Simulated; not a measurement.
# Settings and their price: AlN(10-10)/RbAlF4(110) interface (96 atoms)

The cell holds 96 atoms: 32 Al, 24 N, 8 Rb and 32 F. Its edges and angles: a = 6.258 Å, b = 14.739 Å, c = 14.963 Å, α = 90.0°, β = 90.0°, γ = 90.0°. It derives from AlN and RbAlF4. Wurtzite AlN(10-10), 2 repeat layers, 6 surface cells, strained +0.54 and -1.39 %; P4/mbm (COD entry) RbAlF4(110), 2 layers, 2 cells, -0.53 and +1.43 %; outer planes 2.25 Å apart and 3.46 Å at the second interface of the periodic stack; not relaxed, displaced by a Gaussian of 0.02 Å. Regions: AlN, 48 atoms (24 Al and 24 N); RbAlF4, 48 atoms (8 Rb, 8 Al and 32 F).

Geometry: as built.

Reference run: Kohn-Sham DFT, PBE, PAW (set soft_2), plane waves, cutoff 420 eV, k-mesh 2×1×1, fermi-dirac smearing of 0.05 eV.

```
r.m.s. force component                           : 0.9554 eV/Å
pressure                                         : 0.4933 GPa
gap (highest filled to lowest empty level) : 0.4738 eV
SCF cycles                                       : 12
time                                             : 16 s on 8 threads of Intel Xeon Platinum 8488C (Sapphire Rapids), shared host
```

Variants, in no order:
A. Γ point alone
B. functional LDA
C. functional BLYP
D. kpoints.mp_grid.shift = [0.5, 0.0, 0.0], scf.occupations.method = "methfessel_paxton" and scf.occupations.width = 0.001
E. cutoff 200 eV

Q: Order the variants from the smallest to the largest r.m.s. change of the forces.

D, C, A, B, E.

```csv
variant,"Δ force, r.m.s. (meV/Å)",share of r.m.s. force (%)
"D. kpoints.mp_grid.shift = [0.5, 0.0, 0.0], scf.occupations.method = "methfessel_paxton" and scf.occupations.width = 0.001",14.4,1.50
C. functional BLYP,61.0,6.38
A. Γ point alone,95.1,9.95
B. functional LDA,153,16.0
E. cutoff 200 eV,300,31.4
```

[Logs are printed without paths, hosts, clocks, repeated set-up lines and the standing remarks that a program may print on its own settings, such as how far it seeks lower states.]

[Hosts, paths, dates, database ids (printed as entryN), source tags and the programs' standing remarks are cut or masked in the printed files.]
